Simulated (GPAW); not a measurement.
CaCl2 (1T monolayer), treated twice.

The cell holds 3 atoms: 1 Ca and 2 Cl. Cell: a = 4.131 Å, b = 4.131 Å, c = 14.200 Å, α = 90.0°, β = 90.0°, γ = 120.0°. Vacuum lies along c.

```xyz
3
Lattice="4.1313 0.0000 0.0000 -2.0656 3.5778 0.0000 0.0000 0.0000 14.2000" Properties=species:S:1:pos:R:3
Ca    0.0000    0.0000    7.1000
Cl    0.0000    2.3852    8.4976
Cl    2.0656    1.1926    5.7024
```

The structure was relaxed with PBE. The runs that relaxed it are not among those shown.

The first (GPAW, one-shot HSE06 on PBE, PAW, 6×6×1 mesh, static) moved the gap on the mesh from 5.81 eV to 7.47 eV.

Q: What gap does the second give (GPAW, one-shot PBE0 on PBE, PAW, 6×6×1 mesh, static)?

8.25 eV, that is +0.78 eV from the first. A hybrid holds a fixed share of exchange, and no screening is computed.

Measured cost of this study's runs, whether or not they are used above (GPAW, CaCl2, 3 atoms, cutoff 450 eV), all on 8 MPI ranks of Arm Neoverse V2, shared host:

| run | level | k-mesh | wall time |
| --- | --- | --- | --- |
| SCF | PBE | 9×9×1 | 8.3 s |
| hybrid levels | HSE06 on PBE | 6×6×1 | 3.4 s |
| hybrid levels | PBE0 on PBE | 6×6×1 | 3.5 s |

Each time is that of one step. Some steps read the files of earlier runs, which need not all be listed here.

[Paths, hosts, dates, memory and timing lines, banners, echoed tables and standing remarks are left out of the program output.]

[Logs are printed without paths, hosts, clocks, repeated set-up lines and the standing remarks that a program may print on its own settings, such as how far it seeks lower states.]

[Runs of the session that timed out or met a known fault of the program may be left out.]

[Hosts, paths, dates, database ids (printed as entryN), source tags and the programs' standing remarks are cut or masked in the printed files.]
